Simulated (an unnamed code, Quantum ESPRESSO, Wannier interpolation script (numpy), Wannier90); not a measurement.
## honeycomb GaP sheet capped with Cl on both sides: topological class of the filled bands

Aim: the topological invariants of the filled bands of honeycomb GaP sheet capped with Cl on both sides with spin–orbit coupling.

Main program and level: unnamed code; PBE, plane waves, spinors with spin–orbit coupling.

Most raw output is cut from this account.

**1. The starting structure**

The cell holds 4 atoms: 1 Ga, 1 P and 2 Cl. Cell: a = 4.019 Å, b = 4.019 Å, c = 17.930 Å, α = 90.0°, β = 90.0°, γ = 120.0°. own sheet built from covalent radii, 13 A of vacuum; start for a relaxation. Vacuum lies along c.

 

**2. Coarse relaxation**

The built sheet is only a guess, so atoms and in-plane cell are relaxed first, cheaply: no spin–orbit coupling and a coarse mesh. The height of the cell is held.

input.yaml reads:

```yaml
crystal:
  lattice:
    - [4.019224, 0.0, 0.0]
    - [-2.009612, 3.48075, 0.0]
    - [0.0, 0.0, 17.93]
  atoms:
    - { symbol: Ga, position: [0.33333333, 0.66666667, 0.51464027] }
    - { symbol: P, position: [0.66666667, 0.33333333, 0.4811768] }
    - { symbol: Cl, position: [0.33333333, 0.66666667, 0.63957055] }
    - { symbol: Cl, position: [0.66666667, 0.33333333, 0.36461238] }
kpoints:
  mp_grid: { grid: [5, 5, 1] }
scf:
  occupations: { method: fermi_dirac, width: 0.05 }
  max_iter: 100
hamiltonian:
  xc: pbe
relax:
  adjacent_minimum: "off"
  f_tol: 0.05
  max_steps: 40
  cell: { fix: [c, alpha, beta] }
```

Launch:

```
dft run input.yaml --threads 4 --pin off --max-ram 10240MiB --backend cpu --events-out ev --progress --plain --runs-dir out
```

Run time: 4.2 s. Hardware: 4 threads of Arm Neoverse V1, shared host; peak memory 0.47 GiB; 13 s of CPU time.

The steps of the relaxation:

| step | energy less that of the first step (eV) | largest force component (eV/Å) | pressure (GPa) | volume (Å³) |
| --- | --- | --- | --- | --- |
| 1 | 0.0000 | 1.5372 | -0.28 | 250.84 |
| 2 | -0.0700 | 0.4571 | -0.42 | 245.84 |
| 3 | -0.0837 | 0.3220 | 0.15 | 247.82 |
| 4 | -0.0871 | 0.0408 | -0.02 | 247.62 |
| 5* | -0.0870 | 0.0409 | -0.02 | 247.62 |

Relaxation steps marked * repeat the geometry before them on a plane-wave basis chosen anew for their cell, so energy and pressure can jump there.

Forces are held to the 6 operations that the run works with; a distortion that breaks them can't arise in this run.

```csv
cell as run,before,after,change
a (Å),4.019,3.993,-0.6 %
b (Å),4.019,3.993,-0.6 %
```

The atoms that moved most (Å, along periodic axes as changes of fractional coordinates times the final cell, across vacuum about the mean position):

```csv
atom,dx,dy,dz,length
Ga1,0.000,0.000,0.086,0.086
P2,0.000,0.000,-0.054,0.054
Cl4,0.000,0.000,-0.035,0.035
```

**3. Relaxation**

A finer mesh and a tighter force limit carry the relaxation on; a new start also renews the basis for the changed cell.

input.yaml reads:

```yaml
crystal:
  lattice:
    - [3.9933134929, 0.0, 0.0]
    - [-1.9966567465, 3.4583109302, 0.0]
    - [0.0, 0.0, 17.93]
  atoms:
    - { symbol: Ga, position: [0.3333333333, 0.6666666667, 0.519427227] }
    - { symbol: P, position: [0.6666666667, 0.3333333333, 0.478162169] }
    - { symbol: Cl, position: [0.3333333333, 0.6666666667, 0.6397278174] }
    - { symbol: Cl, position: [0.6666666667, 0.3333333333, 0.3626827865] }
kpoints:
  mp_grid: { grid: [7, 7, 1] }
scf:
  occupations: { method: fermi_dirac, width: 0.05 }
  max_iter: 100
hamiltonian:
  xc: pbe
relax:
  adjacent_minimum: "off"
  f_tol: 0.01
  max_steps: 60
  cell: { fix: [c, alpha, beta] }
```

Wall time 3.9 s (4 threads); peak memory 0.47 GiB; 13 s of CPU time.

Little changed from the start: no atom moved by 0.005 Å and no cell edge by 0.1 %.

**4. SCF on spinors, the unnamed code**

Spin–orbit coupling can change the order of the bands, so the run uses two-component states.

input.yaml reads:

```yaml
crystal:
  lattice:
    - [3.9924611185, 0.0, 0.0]
    - [-1.9962305593, 3.4575727522, 0.0]
    - [0.0, 0.0, 17.93]
  atoms:
    - { symbol: Ga, position: [0.3333333333, 0.6666666667, 0.5194902252] }
    - { symbol: P, position: [0.6666666667, 0.3333333333, 0.4780695] }
    - { symbol: Cl, position: [0.3333333333, 0.6666666667, 0.6396957997] }
    - { symbol: Cl, position: [0.6666666667, 0.3333333333, 0.3627444749] }
kpoints:
  mp_grid: { grid: [6, 6, 1] }
  band_path:
    path:
      - [0.0, 0.0, 0.0]
      - [0.5, 0.0, 0.0]
      - [0.3333333333, 0.3333333333, 0.0]
      - [0.0, 0.0, 0.0]
    npoints: 15
scf:
  occupations: { method: fermi_dirac, width: 0.05 }
  n_extra_bands: 12
  max_iter: 120
hamiltonian:
  xc: pbe
magnetization:
  noncollinear: true
  spin_orbit: true
output:
  write_bands: true
  eigenvalues: true
checkpoint:
  write: ck
```

The job ended after 24 s (4 threads; peak memory 1.1 GiB).

Numbers from this step:

- Fermi energy: -1.792 eV
- gap, the smaller of mesh and path: 1.394 eV

The run, held to time reversal, converged; its Fermi energy lies at -1.79 eV on this program's zero.

**5. Topological invariants**

The run restarts from the converged density, follows the filled states over planes of the zone, and reads parities where the symmetry of the state allows it.

input.yaml, the sections that differ from step 4:

```yaml
kpoints:
  mp_grid: { grid: [6, 6, 1] }
checkpoint:
  read: ck
output:
  topological_invariants: true
# crystal, scf, hamiltonian, magnetization: as in step 4
```

Wall time 20 s (4 threads); peak memory 1.1 GiB; 75 s of CPU time.

Planes of the zone:

```
normal   place  result
    b3  centre   ν = 0
```

The Z₂ index is 0: no edge states are protected by time reversal.

**6. Results**

* direct gap between filled and empty bands: open
* Z₂ index of the sheet: 0

The Z₂ index is 0: no edge states are protected by time reversal.

[Logs and program files are shortened in this print: banners, set-up blocks, solver, clock and traceback lines can be left out without a mark of their own.]

[Logs are printed without paths, hosts, clocks, repeated set-up lines and the standing remarks that a program may print on its own settings, such as how far it seeks lower states.]

[Hosts, paths, dates, database ids (printed as entryN), source tags and the programs' standing remarks are cut or masked in the printed files.]

[Where a cell is said to come from a database of computed structures, the database is the Materials Project.]

[Lattice constants of own cells that a recipe calls measured were typed without a cited source.]

[This study's Quantum ESPRESSO runs used version 7.5.]
